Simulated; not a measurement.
# SbI3 bilayer (AB) in a perpendicular field

Aim: how the SbI3 bilayer (AB) screens a field along its normal, and what the field does to its bands. A positive field points along +c.

Program: an electronic-structure code. Level of theory: plane-wave DFT, PBEsol-D3(BJ), built-in PAW. Results are calculated unless marked as measured.

## 1. Set-up

The cell holds 16 atoms: 12 I and 4 Sb. Its edges and angles: a = 6.907 Å, b = 6.907 Å, c = 50.199 Å, α = 90.0°, β = 90.0°, γ = 120.0°. Regions: layer 1: SbI3, 8 atoms (6 I and 2 Sb); layer 2: SbI3, 8 atoms (6 I and 2 Sb). Vacuum lies along c.

## 2. Relaxation

The starting cell is a guess, so the in-plane lattice and the atoms are relaxed first, with the slab cut off from its images along the normal.

Input file input.yaml:

```yaml
crystal:
  lattice:
    - [6.90675, 0.0, 0.0]
    - [-3.453375, 5.9814209576, 0.0]
    - [0.0, 0.0, 50.198955999]
  atoms:
    - { symbol: I, position: [0.64, 0.0, 0.4043908802] }
    - { symbol: I, position: [0.0, 0.64, 0.4043908802] }
    - { symbol: I, position: [0.36, 0.36, 0.4043908802] }
    - { symbol: Sb, position: [0.3333333333, 0.6666666667, 0.4357608353] }
    - { symbol: Sb, position: [0.6666666667, 0.3333333333, 0.4357608353] }
    - { symbol: I, position: [0.36, 0.0, 0.4671307905] }
    - { symbol: I, position: [0.0, 0.36, 0.4671307905] }
    - { symbol: I, position: [0.64, 0.64, 0.4671307905] }
    - { symbol: I, position: [0.3066666667, 0.3333333333, 0.5328692095] }
    - { symbol: I, position: [0.6666666667, 0.9733333333, 0.5328692095] }
    - { symbol: I, position: [0.0266666667, 0.6933333333, 0.5328692095] }
    - { symbol: Sb, position: [0.0, 0.0, 0.5642391647] }
    - { symbol: Sb, position: [0.3333333333, 0.6666666667, 0.5642391647] }
    - { symbol: I, position: [0.0266666667, 0.3333333333, 0.5956091198] }
    - { symbol: I, position: [0.6666666667, 0.6933333333, 0.5956091198] }
    - { symbol: I, position: [0.3066666667, 0.9733333333, 0.5956091198] }
  periodic: [true, true, false]
kpoints:
  mp_grid: { grid: [6, 6, 1] }
hamiltonian:
  xc: pbesol
  dispersion: d3bj
scf:
  occupations: { method: fermi_dirac, width: 0.05 }
  convergence: { dr2_threshold: 1.0e-09 }
relax:
  f_tol: 0.004
  max_steps: 90
  cell: {}
output:
  write_potential: true
  write_density: true
  volumetric_format: npy
```

Launch:

```bash
$ dft run input.yaml --threads 4 --pin off --max-ram 12288MiB --backend cpu --events-out ev --progress --plain --runs-dir out
```

Numbers of over 12 decimals in the logs are rounded to 6 here.

What it wrote:

```text
Warning: relax.cell: scf.convergence.dr2_threshold = 1e-9 eV is looser than the 4.16537500851e-10 eV advised for a relaxation that steers and ends on the stress (1e-10 eV for each atom of the cell: 16, times the square of relax.cell.stress_2d_tol = 0.05 N/m over 19.6 Å (the atoms' height at the walk's start and 5 Å past either face), 2.551e-2 GPa, over a crystal's default 0.05). What an SCF threshold leaves in a stress goes as its square root, and in the free energy as the threshold itself, and one threshold admits the most on a small cell: [figures from the program's tests cut] Set scf.convergence.dr2_threshold to 4.16537500851e-10 eV or tighter. [rest of the remark cut]
Engine: dft, aarch64-unknown-linux-gnu
Pseudopotentials: kind: paw
Pseudopotential: I, paw, valence charge 17, recommended cutoff 420 eV (normal), I.paw
Pseudopotential: Sb, paw, valence charge 15, recommended cutoff 420 eV (normal), Sb.paw
Functional definition: PBEsol
  exchange = pbesol_x
  correlation = pbesol_c
Crystal: 16 atoms, lattice volume = 2073.828 Å³
Basis set: ecut = 420 eV, 40643 PW (Γ), exchange–correlation on 96×96×720 points (8 copies of the dense FFT grid, shifted against one another)
Bands: 159, of which v1, the nominal top of the filled ones, is band 132 counted from 1 (131 counted from 0)
Symmetry: 6 space group operations
Space group: P-3 (ITA 147), of the structure as read, at distance tolerance 1.3e-4 Å
k-points: 8 of 36
Non-local potential: I, projectors of the file, l = 0: 2, l = 1: 2, l = 2: 2, l = 3: 2
Non-local potential: Sb, projectors of the file, l = 0: 2, l = 1: 2, l = 2: 2, l = 3: 2
PAW form: soft (Blöchl's): semilocal exchange-correlation on the pseudo side does not see the compensation charge
PAW frozen core: I, regenerated for the run's functional, and the local potential with it (the file was generated under x = pbe(κ = 0.804, μ = 0.219515), c = pbe(β = 0.066725))
PAW frozen core: Sb, regenerated for the run's functional, and the local potential with it (the file was generated under x = pbe(κ = 0.804, μ = 0.219515), c = pbe(β = 0.066725))
PAW one-centre angular grid: I, 590 points (default); XC on 64 Gauss nodes
PAW one-centre angular grid: Sb, 590 points (default); XC on 64 Gauss nodes
Initial density: superposition of atomic densities (neutral atoms: chi_scale 0, normalization atom), corrected by the library's trained network
Initial wavefunctions: pseudopotential atomic-orbital guess
Functional: x = pbesol(κ = 0.804, μ = 0.123457), c = pbesol(β = 0.046)
SCF iter   1: F=—  HF=-114822.508378 eV  |F-HF|=—  |Δ(HF+E_count)|=         —  Δρ=1.27e-3  dr2=6.89e-2  ethr=1.77e-3  ⟨swp⟩=17.6  Hψ=8921  notcnv=0  defer=51
preconditioner: auto → Resta (q_TF=auto, 1.935 Å⁻¹)  ε∞=1.7  [insulator: Δε(μ)=2.070 eV  Ē_g=10.236 eV  σ=0.050 eV  W_gap=1.00  n_scr=246 (ndim 8)  ℏωp=8.3 eV  f_vac=0.732  D(μ)=0.00/eV (n_scr^D=0)  ε∞_Penn≈1.7  vacuum switching on, ρ_ref=7.6e-3 e/Å³]
SCF iter   2: F=—  HF=-114822.503746 eV  |F-HF|=—  |Δ(HF+E_count)|=   4.63e-3  Δρ=7.45e-4  dr2=1.02e-1  ethr=2.61e-5  ⟨swp⟩=4.2  Hψ=2912  notcnv=0  defer=126
SCF iter   3: F=—  HF=-114822.499153 eV  |F-HF|=—  |Δ(HF+E_count)|=   4.59e-3  Δρ=5.22e-4  dr2=4.83e-2  ethr=2.61e-5  ⟨swp⟩=3.0  Hψ=1597  notcnv=0  defer=126
SCF iter   4: F=—  HF=-114822.496264 eV  |F-HF|=—  |Δ(HF+E_count)|=   2.89e-3  Δρ=2.64e-4  dr2=8.06e-3  ethr=1.83e-5  ⟨swp⟩=1.8  Hψ=1260  notcnv=0  defer=126
SCF iter   5: F=—  HF=-114822.496145 eV  |F-HF|=—  |Δ(HF+E_count)|=   1.19e-4  Δρ=8.45e-5  dr2=5.28e-4  ethr=3.05e-6  ⟨swp⟩=2.8  Hψ=1611  notcnv=0  defer=126
SCF iter   6: F=—  HF=-114822.496276 eV  |F-HF|=—  |Δ(HF+E_count)|=   1.31e-4  Δρ=1.75e-5  dr2=6.39e-6  ethr=2.00e-7  ⟨swp⟩=3.0  Hψ=1844  notcnv=0  defer=126
SCF iter   7: F=—  HF=-114822.496042 eV  |F-HF|=—  |Δ(HF+E_count)|=   2.34e-4  Δρ=4.57e-6  dr2=8.10e-7  ethr=2.42e-9  ⟨swp⟩=3.4  Hψ=2803  notcnv=0  defer=126
SCF iter   8: F=—  HF=-114822.496042 eV  |F-HF|=—  |Δ(HF+E_count)|=   4.12e-7  Δρ=1.19e-6  dr2=4.03e-8  ethr=3.07e-10  ⟨swp⟩=3.0  Hψ=2478  notcnv=0  defer=126
SCF iter   9: F=—  HF=-114822.496043 eV  |F-HF|=—  |Δ(HF+E_count)|=   9.87e-8  Δρ=4.14e-7  dr2=5.07e-9  ethr=1.53e-11  ⟨swp⟩=3.0  Hψ=2540  notcnv=0  defer=126
SCF iter  10: F=-114822.496043 eV  HF=-114822.496043 eV  |F-HF|=6.26e-9  |Δ(HF+E_count)|=   2.01e-8  Δρ=1.33e-7  dr2=9.54e-10  ethr=1.00e-12  ⟨swp⟩=12.4  Hψ=8503  notcnv=0
SCF 1 converged in 10 iterations: F = -114822.496043 eV  dr2 = 9.54e-10
  greatest PAW one-centre occupation: 0.999 electrons in one spin orbital (limit 2), on the I atom at site 10 (counted from 0), in its partial waves of l = 2
relax step   1: F+E_penalty+E_count = -114822.49604257 eV  Δ(F+E_penalty+E_count) = +0.000e0 eV  max|allowed force component| = 2.716e0 eV/Å  Δτ_max = 0.0000 Å  P = +18.712 N/m  Ω = 2073.828 Å³  fix = [c, alpha, beta]  reactions: c +0.000 N/m  (10 SCF iters, accepted)
Crystal: 16 atoms, lattice volume = 2143.725 Å³
Basis set: ecut = 420 eV, 41933 PW (Γ), exchange–correlation on 96×96×720 points (8 copies of the dense FFT grid, shifted against one another)
Initial density: handed on by an earlier stage of this run
Initial wavefunctions: those handed on with the density
iter 1 solved again at ethr=1.72e-4 eV; its pass at ethr=3.10e-3 eV (dr2=4.54e-1 eV) is discarded
SCF iter   1: F=—  HF=-114828.296096 eV  |F-HF|=—  |Δ(HF+E_count)|=         —  Δρ=3.74e-3  dr2=4.24e-1  ethr=1.72e-4  ⟨swp⟩=7.8  Hψ=7347  notcnv=0  defer=6
preconditioner: auto → Resta (q_TF=auto, 1.924 Å⁻¹)  ε∞=1.7  [insulator: Δε(μ)=2.103 eV  Ē_g=9.743 eV  σ=0.050 eV  W_gap=1.00  n_scr=246 (ndim 8)  ℏωp=8.2 eV  f_vac=0.726  D(μ)=0.00/eV (n_scr^D=0)  ε∞_Penn≈1.7  vacuum switching on, ρ_ref=6.9e-3 e/Å³]
SCF iter   2: F=—  HF=-114828.225822 eV  |F-HF|=—  |Δ(HF+E_count)|=   7.03e-2  Δρ=1.86e-3  dr2=1.36e-1  ethr=1.61e-4  ⟨swp⟩=5.5  Hψ=2768  notcnv=0  defer=47
SCF iter   3: F=—  HF=-114828.216028 eV  |F-HF|=—  |Δ(HF+E_count)|=   9.79e-3  Δρ=1.22e-3  dr2=1.09e-1  ethr=5.16e-5  ⟨swp⟩=4.8  Hψ=2362  notcnv=0  defer=62
SCF iter   4: F=—  HF=-114828.206850 eV  |F-HF|=—  |Δ(HF+E_count)|=   9.18e-3  Δρ=7.08e-4  dr2=9.28e-3  ethr=4.11e-5  ⟨swp⟩=2.1  Hψ=1596  notcnv=0  defer=98
SCF iter   5: F=—  HF=-114828.206094 eV  |F-HF|=—  |Δ(HF+E_count)|=   7.55e-4  Δρ=3.43e-4  dr2=2.13e-3  ethr=3.51e-6  ⟨swp⟩=2.6  Hψ=1848  notcnv=0  defer=98
SCF iter   6: F=—  HF=-114828.206095 eV  |F-HF|=—  |Δ(HF+E_count)|=   5.19e-7  Δρ=7.65e-5  dr2=6.69e-5  ethr=8.08e-7  ⟨swp⟩=3.0  Hψ=1974  notcnv=0  defer=98
[...]
SCF iter   2: F=—  HF=-114829.123343 eV  |F-HF|=—  |Δ(HF+E_count)|=   9.79e-2  Δρ=2.85e-4  dr2=1.00e-4  ethr=9.58e-8  ⟨swp⟩=4.0  Hψ=2493  notcnv=0  defer=13
SCF iter   3: F=—  HF=-114829.159741 eV  |F-HF|=—  |Δ(HF+E_count)|=   3.64e-2  Δρ=1.27e-4  dr2=3.00e-4  ethr=3.79e-8  ⟨swp⟩=3.8  Hψ=2547  notcnv=0  defer=25  recentre
SCF iter   4: F=—  HF=-114829.167007 eV  |F-HF|=—  |Δ(HF+E_count)|=   7.27e-3  Δρ=7.04e-5  dr2=2.47e-5  ethr=3.79e-8  ⟨swp⟩=2.2  Hψ=1668  notcnv=0  defer=25
SCF iter   5: F=—  HF=-114829.171552 eV  |F-HF|=—  |Δ(HF+E_count)|=   4.54e-3  Δρ=9.98e-6  dr2=7.86e-7  ethr=9.37e-9  ⟨swp⟩=3.5  Hψ=1848  notcnv=0  defer=25
SCF iter   6: F=—  HF=-114829.171579 eV  |F-HF|=—  |Δ(HF+E_count)|=   2.72e-5  Δρ=1.49e-6  dr2=7.80e-8  ethr=2.98e-10  ⟨swp⟩=3.0  Hψ=1947  notcnv=0  defer=29
SCF iter   7: F=—  HF=-114829.171582 eV  |F-HF|=—  |Δ(HF+E_count)|=   3.44e-6  Δρ=5.26e-7  dr2=1.43e-8  ethr=2.95e-11  ⟨swp⟩=2.8  Hψ=1715  notcnv=0  defer=29
SCF iter   8: F=—  HF=-114829.171582 eV  |F-HF|=—  |Δ(HF+E_count)|=   6.23e-9  Δρ=2.22e-7  dr2=1.74e-9  ethr=5.42e-12  ⟨swp⟩=3.1  Hψ=1881  notcnv=0  defer=29
iter 9 met the thresholds in force, and the SCF goes on: an eigenvalue changes by 2.99 meV, over its tolerance of 1.02 meV (output.eigenvalues, Limitations)
SCF iter   9: F=-114829.171582 eV  HF=-114829.171582 eV  |F-HF|=1.67e-8  |Δ(HF+E_count)|=   1.13e-7  Δρ=5.56e-8  dr2=1.49e-10  ethr=1.00e-12  ⟨swp⟩=26.6  Hψ=10177  notcnv=0
iter 10 met the thresholds in force, and the SCF goes on: an eigenvalue changes by 3.05 meV, over its tolerance of 1.01 meV (output.eigenvalues, Limitations)
SCF iter  10: F=-114829.171582 eV  HF=-114829.171582 eV  |F-HF|=1.63e-8  |Δ(HF+E_count)|=  9.75e-10  Δρ=2.42e-8  dr2=2.42e-11  ethr=1.00e-12  ⟨swp⟩=7.4  Hψ=6217  notcnv=0
Mixer restart at iter 10: flushing history
SCF iter  11: F=-114829.171582 eV  HF=-114829.171582 eV  |F-HF|=1.15e-9  |Δ(HF+E_count)|=   1.66e-8  Δρ=3.28e-8  dr2=1.31e-10  ethr=1.00e-12  ⟨swp⟩=10.1  Hψ=6626  notcnv=0
SCF 10 converged in 11 iterations: F = -114829.171582 eV  dr2 = 1.31e-10
relax step  10: F+E_penalty+E_count = -114829.17158223 eV  Δ(F+E_penalty+E_count) = -6.747e-3 eV  max|allowed force component| = 7.294e-4 eV/Å  Δτ_max = 0.0000 Å  P = -0.017 N/m  Ω = 2265.096 Å³  fix = [c, alpha, beta]  reactions: c -0.000 N/m  stress off target by 1.67e-2 N/m on what of the cell is left free  SCF on the basis re-selected at this cell (its energy is not comparable with the rows above)  (11 SCF iters)
basis re-selected at this cell: Δ(F+E_penalty+E_count) = -6.747e-3 eV, ΔP = -0.019 N/m vs the last step (what re-selecting the basis moved, of the pressure what is left beyond the Pulay correction that the steps carried, after the strain that the cell walked since its last selection, with what the two solves' SCF thresholds leave and, on support functions, any second-order correction that the steps lacked; it is no measure of the basis error at this ecutwfc). The dense FFT grid was sized anew with the basis: this SCF ran on 50×50×360 points, the steps before it on 48×48×360, so part of this shift can come from that change (see relax.cell in the input reference). [rest of the remark cut]
SCF converged after 11 iterations
an eigenvalue changed by more than its tolerance at an iteration that met the thresholds in force, so the SCF went on 2 times, its first undamped step at iteration 10: the last check found none over its tolerance
Free energy (F): -114829.171582 eV
Harris-Foulkes:  -114829.171582 eV  (|F-HF|=1.15e-9)
Internal energy: -114829.171582 eV  (E = F + TS)
E sigma→0 (E₀):  -114829.171582 eV
Fermi energy:    -4.818179 eV
--- Per-component energies (eV) ---
  E_band       = -8509.941528
  E_kinetic    = 3096.654477
  E_local      = -1192947.161262  (includes V_loc(G=0)·N_el)
  E_nonlocal   = 379.038998
  E_hartree    = 594917.513054
  E_xc         = -2074.195195
  E_vxc        = -1924.240665  (∫ρ·V_xc dr)
  E_paw        = -74820.124477  (= ΣΔE_a)
  E_vpaw       = -6949.262540  (= ΣTr[D̂ρ^β])
  E_aug_tail   = 0.000199  (compensation charges beyond the density's cutoff)
  E_ewald      = 556617.141757
  E_disp       = -4.312266  (pairwise vdW)
  E_core_change = 6.273133  (= ΣΔE_core)
  E_smearing   = -0.000000  (= −TS)
  E_closure    = -0.000000  (closes the sum)
  Σ components = -114829.171582   (vs F -114829.171582, Δ=0.00e0)
--- Forces (eV/Å), atoms counted from 1 ---
  atom   1  I      0.00015651     0.00007952    -0.00006265
  atom   2  I     -0.00014712     0.00009578    -0.00006265
  atom   3  I     -0.00000939    -0.00017530    -0.00006265
  atom   4  Sb    -0.00000000    -0.00000000    -0.00072940
  atom   5  Sb     0.00000000     0.00000000     0.00060960
  atom   6  I      0.00006779    -0.00033098    -0.00023414
  atom   7  I      0.00025274     0.00022420    -0.00023414
  atom   8  I     -0.00032053     0.00010678    -0.00023414
  atom   9  I     -0.00006779     0.00033098     0.00023414
  atom  10  I     -0.00025274    -0.00022420     0.00023414
  atom  11  I      0.00032053    -0.00010678     0.00023414
  atom  12  Sb     0.00000000    -0.00000000    -0.00060960
  atom  13  Sb     0.00000000     0.00000000     0.00072940
  atom  14  I     -0.00015651    -0.00007952     0.00006265
  atom  15  I      0.00014712    -0.00009578     0.00006265
  atom  16  I      0.00000939     0.00017530     0.00006265
  max |Σ_I F_I| component: 1.65e-18 eV/Å
--- 2D stress c σ (N/m, compression-positive) ---
       -0.016683       0.000000      -0.000000
       -0.000000      -0.016683      -0.000000
       -0.000000      -0.000000      -0.000000
  P = ½ c Tr σ = -0.0167 N/m
--- Band table (eV; the first three rows and the last of 8) ---
  k-point 0: bands = [... 128 lower, -6.4286, -6.2729, -6.1956, -5.8762, -3.8499, -3.8037, -3.5912, -3.5912, ... 23 higher]
  k-point 1: bands = [... 128 lower, -6.3095, -6.1181, -5.9533, -5.8633, -3.6939, -3.6693, -3.6216, -3.5502, ... 23 higher]
  k-point 2: bands = [... 128 lower, -6.2666, -6.1245, -5.9497, -5.8996, -3.7013, -3.5842, -3.4626, -3.2683, ... 23 higher]
  k-point 7: bands = [... 128 lower, -6.3965, -6.3104, -6.3104, -6.1869, -3.6114, -3.5332, -3.5332, -3.3001, ... 23 higher]
  ° read free of the cell's end (the report's vacuum.weakly_bound_levels)
  °? not known for the slab's own: over its row's bound_up_to_ev there, or no deeper under its free states than its continued_xc_part_ev in size
--- Relaxed structure (9 steps of the walk, 9 accepted, 1 SCFs on fresh bases) ---
  F+E_penalty+E_count = -114829.17158223 eV   max|allowed force component| = 7.294e-4 eV/Å   (the final SCF, on the basis selected at the relaxed cell)
  cell:  # Å, volume = 2265.0956 Å³
    - [7.218228, -6.153871071489561e-18, 0]
    - [-3.609114, 6.251169, 0]
    - [0, 0, 50.198955999]
  atoms:
    - { symbol: I, position: [0.668296, -0.00129739, 0.399103] }
    - { symbol: I, position: [0.00129739, 0.669594, 0.399103] }
    - { symbol: I, position: [0.330406, 0.331704, 0.399103] }
    - { symbol: Sb, position: [0.333333, 0.666667, 0.434385] }
    - { symbol: Sb, position: [0.666667, 0.333333, 0.434442] }
    - { symbol: I, position: [0.329607, 0.00151042, 0.469590] }
    - { symbol: I, position: [-0.00151042, 0.328096, 0.469590] }
    - { symbol: I, position: [0.671904, 0.670393, 0.469590] }
    - { symbol: I, position: [0.337060, 0.331823, 0.530410] }
    - { symbol: I, position: [0.668177, 1.005237, 0.530410] }
    - { symbol: I, position: [-0.00523717, 0.662940, 0.530410] }
    - { symbol: Sb, position: [-1.878105217681692e-17, 2.504223280769109e-17, 0.565558] }
    - { symbol: Sb, position: [0.333333, 0.666667, 0.565615] }
    - { symbol: I, position: [-0.00162982, 0.334631, 0.600897] }
    - { symbol: I, position: [0.665369, 0.663739, 0.600897] }
    - { symbol: I, position: [0.336261, 1.001630, 0.600897] }
```

The job ended after 9.3 min (4 threads of Arm Neoverse V2, shared host; peak memory 7.6 GiB).

The steps of the relaxation:

| step | energy less that of the first step (eV) | largest force component (eV/Å) | volume (Å³) |
| --- | --- | --- | --- |
| 1 | 0.0000 | 2.7163 | 2073.83 |
| 2 | -5.7099 | 0.7564 | 2143.73 |
| 3 | -6.5639 | 0.2947 | 2212.78 |
| 4 | -6.6401 | 0.1654 | 2271.12 |
| 5 | -6.6679 | 0.0241 | 2264.18 |
| 6 | -6.6686 | 0.0145 | 2264.84 |
| 7 | -6.6687 | 0.0108 | 2264.77 |
| 8 | -6.6688 | 0.0041 | 2264.96 |
| 9 | -6.6688 | 0.0007 | 2265.10 |
| 10* | -6.6755 | 0.0007 | 2265.10 |

Relaxation steps marked * repeat the geometry before them on a plane-wave basis chosen anew for their cell, so energy and pressure can jump there.

Forces are held to the 6 operations that the run works with; a distortion that breaks them can't arise in this run.

| cell as run | before | after | change |
| --- | --- | --- | --- |
| a (Å) | 6.907 | 7.218 | +4.5 % |
| b (Å) | 6.907 | 7.218 | +4.5 % |

The atoms that moved most (Å, along periodic axes as changes of fractional coordinates times the final cell, across vacuum about the mean position):

| atom | dx | dy | dz | length |
| --- | --- | --- | --- | --- |
| I14 | -0.209 | 0.008 | 0.265 | 0.338 |
| I1 | 0.209 | -0.008 | -0.265 | 0.338 |
| I3 | -0.111 | -0.177 | -0.265 | 0.338 |
| I16 | 0.111 | 0.177 | 0.265 | 0.338 |
| I2 | -0.097 | 0.185 | -0.265 | 0.338 |
| I15 | 0.097 | -0.185 | 0.265 | 0.338 |
| I10 | -0.104 | 0.199 | -0.123 | 0.257 |
| I7 | 0.104 | -0.199 | 0.123 | 0.257 |

This step gave:

```yaml
gap_on_the_k_mesh: 2.013 eV
```

The lattice constant a goes from 6.907 to 7.218 Å.

(Continued in part 2 of 3.)

[Logs are printed without paths, hosts, clocks, repeated set-up lines and the standing remarks that a program may print on its own settings, such as how far it seeks lower states.]

[Hosts, paths, dates, database ids (printed as entryN), source tags and the programs' standing remarks are cut or masked in the printed files.]

[Maps of the electrostatic potential energy from the program leave out the sawtooth potential of an applied field or a dipole correction, so their vacuum need not be flat; planar profiles and work functions include it.]
